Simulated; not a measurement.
**MgCdTe2: gaps of superlattices**

Aim: follow the gap through superlattices (MgCdTe2).

Calculated with an electronic-structure code; PBEsol, HSE06 and G0W0, plane waves, PAW.

The structure was built from a prototype and need not be the compound's stable phase.

**1. Set-up**

It takes space group P-4m2 (No. 115, tetragonal). Conventional cell: a = 4.576 Å, b = 4.576 Å, c = 6.446 Å, α = 90.00°, β = 90.00°, γ = 90.00°. Cd has 4 Te at 2.81 Å nearest. Nearest to Te lie 2 Mg at 2.79 Å and 2 Cd at 2.81 Å. Mg has 4 Te at 2.79 Å nearest. It derives from CdTe. Farther neighbours and most contacts between anions are not listed.

Structure file:

```cif
data_structure
_symmetry_space_group_name_H-M 'P-4m2'
_symmetry_Int_Tables_number 115
_cell_length_a 4.5763
_cell_length_b 4.5763
_cell_length_c 6.4456
_cell_angle_alpha 90.000
_cell_angle_beta 90.000
_cell_angle_gamma 90.000
_cell_volume 134.99
loop_
_atom_site_label
_atom_site_type_symbol
_atom_site_symmetry_multiplicity
_atom_site_Wyckoff_symbol
_atom_site_fract_x
_atom_site_fract_y
_atom_site_fract_z
_atom_site_occupancy
Cd1 Cd 1 a 0.00000 0.00000 0.00000 1
Te1 Te 2 g 0.50000 0.00000 0.25356 1
Mg1 Mg 1 c 0.50000 0.50000 0.50000 1
```

The structure was relaxed with PBEsol. The runs that relaxed it are not among those shown. Spin-orbit coupling is left out unless a step names it.

**2. MgCdTe2, (CdTe)1(MgTe)1 along [001]: PBEsol**

The cheap functional maps the bands first; the places of the edges decide which points the dearer methods must see.

This step: DFT, PBEsol, plane waves, PAW; PAW set soft_1.

Contents of input.yaml:

```yaml
crystal:
  lattice:
    - [4.5763723604, 0.0, 0.0]
    - [0.0, 4.5763129281, 0.0]
    - [0.0, 0.0, 6.4455745465]
  atoms:
    - { symbol: Cd, position: [0.0, 0.0, 0.1247966976] }
    - { symbol: Te, position: [0.5, 0.0, 0.378355293] }
    - { symbol: Mg, position: [0.5, 0.5, 0.6248127342] }
    - { symbol: Te, position: [0.0, 0.5, 0.8712558523] }
kpoints:
  mp_grid: { grid: [6, 6, 4] }
  band_path:
    path:
      - [[0.0, 0.0, 0.0], [0.5, 0.0, 0.0], [0.5, 0.5, 0.0], [0.0, 0.5, 0.0], [0.0, 0.0, 0.0], [0.0, 0.0, 0.5], [0.5, 0.0, 0.5], [0.5, 0.5, 0.5], [0.0, 0.5, 0.5], [0.0, 0.0, 0.5]]
      - [[0.5, 0.0, 0.0], [0.5, 0.0, 0.5]]
      - [[0.0, 0.5, 0.0], [0.0, 0.5, 0.5]]
      - [[0.5, 0.5, 0.0], [0.5, 0.5, 0.5]]
    npoints: 10
hamiltonian:
  xc: pbesol
  pseudopotentials: { kind: paw, paw: { folder: soft_1 }, xc_functional: pbe }
scf:
  occupations: { method: fermi_dirac, width: 0.02 }
  n_extra_bands: 5
output:
  eigenvalues: true
  write_density: true
  write_potential: true
  elf: true
  volumetric_format: npy
```

Launch:

```console
$ dft run input.yaml --threads 4 --pin off --max-ram 17510MiB --backend cpu --events-out ev --progress --plain --runs-dir out
```

Numbers of over 12 decimals in the logs are rounded to 6 here.

What it wrote:

```text
Warning: 4 symmetry operations that the atoms keep within the bar at which the run's group was sought (crystal.symmetry.tolerance 1.0e-5, or twice it) were not taken beside the 4 unitary ones that the detection took (of a slab, those that keep its plane). If the more symmetric cell is meant, write the vectors of crystal.lattice to more decimals, or, with the positions in fractional coordinates, give it by lengths and [...]
scf.n_extra_bands = 5 over 31 filled bands (N_el = 62.0): the run solves 36 bands
Engine: dft, aarch64-unknown-linux-gnu
Pseudopotentials: kind: paw
Pseudopotential: Cd, paw, valence charge 20, recommended cutoff 420 eV (normal), soft_1/Cd.paw
Pseudopotential: Te, paw, valence charge 16, recommended cutoff 420 eV (normal), soft_1/Te.paw
Pseudopotential: Mg, paw, valence charge 10, recommended cutoff 420 eV (normal), soft_1/Mg.paw
Functional definition: PBEsol
  exchange = pbesol_x
  correlation = pbesol_c
Crystal: 4 atoms, lattice volume = 134.989 Å³
Basis set: ecut = 420 eV, 2661 PW (Γ)
Bands: 36, of which v1, the nominal top of the filled ones, is band 31 counted from 1 (30 counted from 0)
Symmetry: 4 space group operations
Space group: Pmm2 (ITA 25), of the structure as read, at distance tolerance 5.1e-5 Å
k-points: 48 of 144 (time reversal used)
Non-local potential: Cd, projectors of the file, l = 0: 3, l = 1: 2, l = 2: 2, l = 3: 1
Non-local potential: Te, projectors of the file, l = 0: 2, l = 1: 2, l = 2: 2, l = 3: 1
Non-local potential: Mg, projectors of the file, l = 0: 3, l = 1: 2, l = 2: 1
PAW form: soft (Blöchl's): semilocal exchange-correlation on the pseudo side does not see the compensation charge
PAW frozen core: Cd, regenerated for the run's functional, and the local potential with it (the file was generated under x = pbe(κ = 0.804, μ = 0.219515), c = pbe(β = 0.066725))
PAW frozen core: Te, regenerated for the run's functional, and the local potential with it (the file was generated under x = pbe(κ = 0.804, μ = 0.219515), c = pbe(β = 0.066725))
PAW frozen core: Mg, regenerated for the run's functional, and the local potential with it (the file was generated under x = pbe(κ = 0.804, μ = 0.219515), c = pbe(β = 0.066725))
PAW one-centre angular grid: Cd, 590 points (default); XC on 64 Gauss nodes
PAW one-centre angular grid: Te, 590 points (default); XC on 64 Gauss nodes
PAW one-centre angular grid: Mg, 110 points (default); XC on 64 Gauss nodes
Initial density: superposition of atomic densities (chi_scale 0.1, normalization cell, long waves kept (reshape's long-wave potential 0.01 eV rms))
Initial wavefunctions: pseudopotential atomic-orbital guess
Functional: x = pbesol(κ = 0.804, μ = 0.123457), c = pbesol(β = 0.046)
SCF iter   1: F=—  HF=-23901.904712 eV  |F-HF|=—  |Δ(HF+E_count)|=         —  Δρ=2.38e-2  dr2=6.66e-1  ethr=3.10e-3  ⟨swp⟩=9.0  Hψ=7633  notcnv=0
preconditioner: auto → Resta (q_TF=auto, 2.396 Å⁻¹)  ε∞=3.8  [insulator: Δε(μ)=1.367 eV  Ē_g=9.748 eV  σ=0.020 eV  W_gap=1.00  n_scr=36 (ndim 8)  ℏωp=16.3 eV  f_vac=0.100  D(μ)=0.00/eV (n_scr^D=0)  ε∞_Penn≈3.8]
SCF iter   2: F=—  HF=-23901.786803 eV  |F-HF|=—  |Δ(HF+E_count)|=   1.18e-1  Δρ=1.20e-2  dr2=1.79e-1  ethr=1.07e-3  ⟨swp⟩=3.8  Hψ=3609  notcnv=0  defer=48
SCF iter   3: F=—  HF=-23901.785307 eV  |F-HF|=—  |Δ(HF+E_count)|=   1.50e-3  Δρ=3.47e-3  dr2=1.76e-2  ethr=2.88e-4  ⟨swp⟩=3.0  Hψ=2283  notcnv=0  defer=48
SCF iter   4: F=—  HF=-23901.785645 eV  |F-HF|=—  |Δ(HF+E_count)|=   3.38e-4  Δρ=1.07e-3  dr2=1.79e-3  ethr=2.84e-5  ⟨swp⟩=2.0  Hψ=3535  notcnv=0  defer=48
SCF iter   5: F=—  HF=-23901.786021 eV  |F-HF|=—  |Δ(HF+E_count)|=   3.77e-4  Δρ=3.53e-4  dr2=2.93e-4  ethr=2.89e-6  ⟨swp⟩=2.0  Hψ=3390  notcnv=0  defer=48
SCF iter   6: F=—  HF=-23901.786324 eV  |F-HF|=—  |Δ(HF+E_count)|=   3.02e-4  Δρ=8.71e-5  dr2=1.71e-5  ethr=4.73e-7  ⟨swp⟩=2.0  Hψ=2365  notcnv=0  defer=48
SCF iter   7: F=—  HF=-23901.786360 eV  |F-HF|=—  |Δ(HF+E_count)|=   3.61e-5  Δρ=2.14e-5  dr2=8.97e-7  ethr=2.76e-8  ⟨swp⟩=2.1  Hψ=2343  notcnv=0  defer=48
SCF iter   8: F=-23901.786361 eV  HF=-23901.786361 eV  |F-HF|=7.94e-8  |Δ(HF+E_count)|=   1.70e-6  Δρ=6.96e-6  dr2=7.95e-8  ethr=1.61e-10  ⟨swp⟩=11.0  Hψ=6786  notcnv=0
SCF 1 converged in 8 iterations: F = -23901.786361 eV  dr2 = 7.95e-8
[...]
NSCF: frozen V_eff on 124 k-points
SCF converged after 8 iterations
Free energy (F): -23901.786361 eV
Harris-Foulkes:  -23901.786361 eV  (|F-HF|=7.94e-8)
Internal energy: -23901.786361 eV  (E = F + TS)
E sigma→0 (E₀):  -23901.786361 eV
Fermi energy:    6.515306 eV
--- Per-component energies (eV) ---
  E_band       = -1472.540251
  E_kinetic    = 856.239614
  E_local      = -9792.702812  (includes V_loc(G=0)·N_el)
  E_nonlocal   = 457.956832
  E_hartree    = 4419.525598
  E_xc         = -423.609778
  E_vxc        = -432.180947  (∫ρ·V_xc dr)
  E_paw        = -13511.852575  (= ΣΔE_a)
  E_vpaw       = -1400.919038  (= ΣTr[D̂ρ^β])
  E_aug_tail   = 0.000314  (compensation charges beyond the density's cutoff)
  E_ewald      = -5908.494000
  E_core_change = 1.150446  (= ΣΔE_core)
  E_smearing   = -0.000000  (= −TS)
  E_closure    = -0.000000  (closes the sum)
  Σ components = -23901.786361   (vs F -23901.786361, Δ=0.00e0)
--- Band table (eV; the first three rows and the last of 48) ---
  k-point 0: bands = [... 27 lower, 4.2305, 5.7531, 5.7950, 5.7950, 7.2184, 8.4595, 8.9023, 10.7982, ... 1 higher]
  k-point 1: bands = [... 27 lower, 4.3945, 4.8117, 5.5073, 5.5073, 8.1781, 8.7960, 9.1405, 10.1895, ... 1 higher]
  k-point 2: bands = [... 27 lower, 4.7108, 4.7111, 5.0790, 5.0791, 8.9567, 9.3081, 9.4505, 9.5880, ... 1 higher]
  k-point 47: bands = [... 27 lower, 3.5244, 3.7987, 3.9433, 3.9434, 10.3389, 10.3391, 10.3591, 11.1450, ... 1 higher]
```

The job ended after 14 s (4 threads of Arm Neoverse V1, shared host; peak memory 0.65 GiB; 53 s of CPU time).

The column dr2 measures how far the density is from self-consistency, as an energy; F and HF (Harris–Foulkes) agree once it is small.

This step gave:

```yaml
filled_bands: 31
gap: 1.423 eV
valence_top_at: Γ
conduction_bottom_at: Γ
least_direct_gap: 1.423 eV
```

The gap is direct, at Γ.

The electronic bands at the labelled points (eV, zero at the top of the highest nominally filled band):

| point | band 28 | band 29 | band 30 | band 31 | band 32 | band 33 | band 34 | band 35 |
| --- | --- | --- | --- | --- | --- | --- | --- | --- |
| Γ | -1.56 | -0.04 | 0.00 | 0.00 | 1.42 | 2.66 | 3.11 | 5.00 |
| halfway | -1.69 | -1.29 | -0.65 | -0.14 | 2.72 | 3.30 | 4.58 | 5.03 |
| X | -1.93 | -1.81 | -0.74 | -0.56 | 3.42 | 3.93 | 5.38 | 5.39 |
| halfway | -1.74 | -1.66 | -1.37 | -1.35 | 3.30 | 3.53 | 3.62 | 4.42 |
| S | -1.54 | -1.53 | -1.53 | -1.53 | 2.48 | 2.61 | 2.61 | 3.60 |
| halfway | -1.74 | -1.66 | -1.37 | -1.35 | 3.30 | 3.53 | 3.62 | 4.42 |
| Y | -1.93 | -1.81 | -0.74 | -0.56 | 3.42 | 3.93 | 5.38 | 5.39 |
| halfway | -1.69 | -1.29 | -0.65 | -0.14 | 2.72 | 3.30 | 4.58 | 5.03 |
| Γ | -1.56 | -0.04 | 0.00 | 0.00 | 1.42 | 2.66 | 3.11 | 5.00 |
| halfway | -1.40 | -0.98 | -0.29 | -0.29 | 2.38 | 3.00 | 3.35 | 4.39 |
| Z | -1.08 | -1.08 | -0.72 | -0.72 | 3.16 | 3.51 | 3.66 | 3.79 |
| halfway | -0.92 | -0.91 | -0.78 | -0.61 | 2.76 | 3.50 | 4.77 | 5.05 |
| U | -0.73 | -0.68 | -0.51 | -0.50 | 1.99 | 2.92 | 5.10 | 5.17 |
| halfway | -1.86 | -1.74 | -1.05 | -1.00 | 3.43 | 4.14 | 4.53 | 4.72 |
| R | -2.27 | -2.00 | -1.85 | -1.85 | 4.54 | 4.54 | 4.56 | 5.35 |
| halfway | -1.86 | -1.74 | -1.05 | -1.00 | 3.43 | 4.14 | 4.52 | 4.72 |
| T | -0.73 | -0.68 | -0.51 | -0.50 | 1.99 | 2.92 | 5.10 | 5.17 |
| halfway | -0.92 | -0.91 | -0.78 | -0.61 | 2.76 | 3.50 | 4.77 | 5.05 |
| Z | -1.08 | -1.08 | -0.72 | -0.72 | 3.16 | 3.51 | 3.66 | 3.79 |
| jump to X | -1.93 | -1.81 | -0.74 | -0.56 | 3.42 | 3.93 | 5.38 | 5.39 |
| halfway | -1.23 | -1.18 | -0.73 | -0.53 | 2.73 | 3.49 | 4.90 | 5.18 |
| U | -0.73 | -0.68 | -0.51 | -0.50 | 1.99 | 2.92 | 5.10 | 5.17 |
| jump to Y | -1.93 | -1.81 | -0.74 | -0.56 | 3.42 | 3.93 | 5.38 | 5.39 |
| halfway | -1.23 | -1.18 | -0.73 | -0.53 | 2.73 | 3.49 | 4.90 | 5.18 |
| T | -0.73 | -0.68 | -0.51 | -0.50 | 1.99 | 2.92 | 5.10 | 5.17 |
| jump to S | -1.54 | -1.53 | -1.53 | -1.53 | 2.48 | 2.61 | 2.61 | 3.60 |

**3. MgCdTe2, (CdTe)1(MgTe)1 along [001]: G0W0**

G0W0 replaces the xc potential by the self-energy, built once from these orbitals. Only a window of levels is corrected, while the sums run over the empty bands that the input names. This step takes PAW set soft_1 files.

This step: G0W0 on PBEsol, plane waves, PAW; PAW set soft_1.

input.yaml, the sections that differ from step 2:

```yaml
kpoints:
  mp_grid: { grid: [4, 4, 2] }
scf:
  occupations: { method: fixed }
gw:
  n_empty_bands: 261
  ecut_chi: 90.0
  qp_bands: [v2, c2]
  qp_kpoints: band_edges
  screening: { model: contour_deformation }
# crystal, hamiltonian: as in step 2
# output: removed
```

What it wrote:

```text
[...]
Crystal: 4 atoms, lattice volume = 134.989 Å³
Basis set: ecut = 420 eV, 2661 PW (Γ)
Bands: 38, of which v1, the nominal top of the filled ones, is band 31 counted from 1 (30 counted from 0)
Symmetry: 4 space group operations
[...]
k-points: 18 of 32
[...]
SCF iter   1: F=—  HF=-23901.868663 eV  |F-HF|=—  |Δ(HF+E_count)|=         —  Δρ=2.38e-2  dr2=6.70e-1  ethr=3.10e-3  ⟨swp⟩=4.9  Hψ=2304  notcnv=0  defer=82
[...]
SCF iter   8: F=-23901.752026 eV  HF=-23901.752026 eV  |F-HF|=8.32e-8  |Δ(HF+E_count)|=   1.48e-6  Δρ=7.19e-6  dr2=7.64e-8  ethr=1.61e-10  ⟨swp⟩=13.7  Hψ=3860  notcnv=0
SCF 1 converged in 8 iterations: F = -23901.752026 eV  dr2 = 7.64e-8
[...]
NSCF: frozen V_eff on 18 k-points
G₀W₀ screening: q 1/18
[... further progress lines ...]
SCF converged after 8 iterations
Free energy (F): -23901.752026 eV
[...]
Internal energy: -23901.752026 eV  (E = F + TS)
E sigma→0 (E₀):  -23901.752026 eV
Fermi energy:    5.802980 eV
[...]
--- Band table (eV; the first three rows and the last of 18) ---
  k-point 0: bands = [... 27 lower, 4.2369, 5.7595, 5.8030, 5.8030, 7.2219, 8.4617, 8.9061, 10.7996, ... 3 higher]
  k-point 1: bands = [... 27 lower, 4.7175, 4.7178, 5.0859, 5.0860, 8.9589, 9.3112, 9.4543, 9.5927, ... 3 higher]
  k-point 2: bands = [... 27 lower, 4.1088, 4.5118, 5.1520, 5.6657, 8.5209, 9.0955, 10.3772, 10.8329, ... 3 higher]
  k-point 17: bands = [... 27 lower, 3.5312, 3.8047, 3.9478, 3.9479, 10.3429, 10.3431, 10.3639, 11.1489, ... 3 higher]
--- G₀W₀: contour deformation, 7 samples at zero and on the imaginary axis and 1 off it, 32 q-points, 261 empty bands' worth ---
  eigenvalues of the whole cell's RPA ε∞ on this k-mesh (on a slab, of 1 + 4πα/V) = 8.1431, 9.2990, 9.2990; static W/v taken at q = 0 is 0.114137
  gw.qp_kpoints: band_edges: 8 of 18 stored k-points solved, in 1 pass; an edge of the gap read off the rows below is read off those points alone
    valence top: of the k-points left out ik 4 came nearest to being solved in a further pass, in band 31 (counted from 1, as in the quasiparticle table): it holds the edge there only if its correction is more favourable than any solved in that band by at least 0.558 eV; those differ by 0.066 eV
    conduction bottom: of the k-points left out ik 7 came nearest to being solved in a further pass, in band 32 (counted from 1, as in the quasiparticle table): it holds the edge there only if its correction is more favourable than any solved in that band by at least 1.248 eV; those differ by 0.112 eV
    ik  band        ε_KS         Σx   Σc(E_QP)       V_xc       Z   E_QP_lin       E_QP  E_QP is
     0    30      5.8030   -16.8451     1.4913   -14.8382  0.7539     5.2795     5.2874  root
     0    31      5.8030   -16.8451     1.4913   -14.8382  0.7539     5.2795     5.2874  root
     0    32      7.2219    -8.4715    -3.5818   -12.4564  0.7788     7.6291     7.6250  root
     0    33      8.4617    -5.3203    -3.4627    -8.9410  0.7803     8.6204     8.6198  root
     1    30      5.0859   -16.2845     1.6981   -14.0276  0.7467     4.5170     4.5273  root
     1    31      5.0860   -16.2841     1.6981   -14.0274  0.7467     4.5171     4.5274  root
     1    32      8.9589    -8.2074    -3.8730   -12.4968  0.7654     9.3804     9.3754  root
     1    33      9.3112    -6.0185    -3.6744    -9.9334  0.7762     9.5534     9.5518  root
[...]
16    30      4.2666   -15.3579     1.9557   -12.7748  0.7341     3.6241     3.6393  root
    16    31      4.2734   -15.5444     1.8819   -13.0811  0.7363     3.6795     3.6920  root
    16    32      8.2816    -7.2148    -3.6011   -11.1322  0.7726     8.6005     8.5980  root
    16    33      8.4066    -4.9547    -3.4670    -8.5667  0.7811     8.5522     8.5516  root
```

Elapsed: 2.4 min, on 4 threads; peak memory 1.6 GiB; 9 min of CPU time.

This step gave:

```
bands summed                                 : 292
RPA ε∞ on this mesh (eigenvalues)            : 8.143, 9.299, 9.299
plane waves in the screening matrix          : 253
q-points in the mesh                         : 32
G0W0 gap on the mesh                         : 2.338 eV
k of the valence top                         : 0, 0, 0
k of the conduction bottom                   : 0, 0, 0
starting gap on the mesh                     : 1.419 eV
Z at the valence top                         : 0.7539
Z at the conduction bottom                   : 0.7788
least direct G0W0 gap on the computed points : 2.338 eV
```

The gap on the mesh goes from 1.42 eV to 2.34 eV, a correction of +0.92 eV. Between the two edge states, bare exchange in place of the xc potential would open the gap by 5.99 eV, and correlation takes back 5.07 eV.

**4. MgCdTe2, (CdTe)1(MgTe)1 along [001]: HSE06**

HSE06 mixes in a quarter of exact exchange at short range. Exchange couples all pairs of k points, which makes a full band path dear, so levels are read on the mesh and at chosen points.

This step: DFT, HSE06, plane waves, PAW; PAW set soft_1.

Contents of input.yaml:

```yaml
crystal:
  lattice:
    - [4.5763723604, 0.0, 0.0]
    - [0.0, 4.5763129281, 0.0]
    - [0.0, 0.0, 6.4455745465]
  atoms:
    - { symbol: Cd, position: [0.0, 0.0, 0.1247966976] }
    - { symbol: Te, position: [0.5, 0.0, 0.378355293] }
    - { symbol: Mg, position: [0.5, 0.5, 0.6248127342] }
    - { symbol: Te, position: [0.0, 0.5, 0.8712558523] }
kpoints:
  mp_grid: { grid: [4, 4, 2] }
  band_path:
    path:
      - [0.0, 0.0, 0.0]
      - [0.5, 0.0, 0.0]
      - [0.5, 0.5, 0.0]
      - [0.0, 0.5, 0.0]
      - [0.0, 0.0, 0.5]
      - [0.5, 0.0, 0.5]
      - [0.5, 0.5, 0.5]
      - [0.0, 0.5, 0.5]
    npoints: 1
hamiltonian:
  xc: hse06
  pseudopotentials: { kind: paw, paw: { folder: soft_1 } }
scf:
  occupations: { method: fixed }
  n_extra_bands: 5
output:
  eigenvalues: true
  write_density: true
  write_potential: true
  elf: true
  volumetric_format: npy
```

What it wrote:

```text
[...]
davidson cushion auto → on  (no smearing: the cushion is to keep the highest requested band from converging to the state above it; pin scf.eigensolver.cushion to override)
Crystal: 4 atoms, lattice volume = 134.989 Å³
Basis set: ecut = 420 eV, 2661 PW (Γ)
Bands: 36, of which v1, the nominal top of the filled ones, is band 31 counted from 1 (30 counted from 0)
Symmetry: 4 space group operations
[...]
k-points: 18 of 32
[...]
SCF iter   1: F=—  HF=-24141.029076 eV  |F-HF|=—  |Δ(HF+E_count)|=         —  Δρ=2.52e-2  dr2=7.59e-1  ethr=1.00e-1  ⟨swp⟩=7.3  Hψ=1931  notcnv=0
[...]
SCF iter   6: F=-24141.043393 eV  HF=-24141.043385 eV  |F-HF|=8.18e-6  |Δ(HF+E_count)|=   3.95e-5  Δρ=1.73e-4  dr2=2.05e-5  ethr=5.45e-7  ⟨swp⟩=3.2  Hψ=1669  notcnv=0  defer=2
SCF 1 stopped early in 6 iterations: F = -24141.043393 eV  dr2 = 2.05e-5
[...]
hybrid SCF converged: 2 outer / 9 inner (+6 warm-up), last move |dexx| = 6.51e-7 eV, tail = 1.28e-7 eV
Stability not checked: this state was not tested for a lower state beside it, because the functional holds exact exchange (a hybrid, or Hartree-Fock), whose exchange loop this test does not read (fock_operator; see scf.lower_state_search)
Free energy (F): -24154.334557 eV
Frozen-core exchange: fock
[...]
Internal energy: -24154.334557 eV  (E = F + TS)
E sigma→0 (E₀):  -24154.334557 eV
Fermi energy:    5.407192 eV
[...]
--- Band table (eV; the first three rows and the last of 18) ---
  k-point 0: bands = [... 27 lower, 3.7248, 5.3746, 5.4072, 5.4072, 7.8055, 8.8731, 9.3624, 11.3311, ... 1 higher]
  k-point 1: bands = [... 27 lower, 4.2403, 4.2407, 4.6538, 4.6540, 9.5107, 9.7970, 9.9626, 10.1052, ... 1 higher]
  k-point 2: bands = [... 27 lower, 3.6780, 4.0199, 4.7365, 5.2616, 9.0653, 9.5697, 10.9163, 11.3660, ... 1 higher]
  k-point 17: bands = [... 27 lower, 3.0173, 3.2386, 3.4603, 3.4605, 10.8084, 10.8086, 11.0333, 11.7384, ... 1 higher]
```

The job ended after 51 s (4 threads; peak memory 2.4 GiB; 3.1 min of CPU time).

This step gave:

| Item | Value |
| --- | --- |
| gap | 2.398 eV |
| valence top at | Γ |
| conduction bottom at | Γ |
| least direct gap | 2.398 eV |
| exact-exchange fraction | 0.25 |

The gap stands +0.97 eV against PBEsol.

[end of part 1 of 3]

[Paths, hosts, dates, memory and timing lines, banners, echoed tables and standing remarks are left out of the program output.]

[Logs are printed without paths, hosts, clocks, repeated set-up lines and the standing remarks that a program may print on its own settings, such as how far it seeks lower states.]

[Runs of the session that timed out or met a known fault of the program may be left out.]

[Cells called generated may have been cut or substituted from an entry of the Crystallography Open Database or the Materials Project.]

[Hosts, paths, dates, database ids (printed as entryN), source tags and the programs' standing remarks are cut or masked in the printed files.]
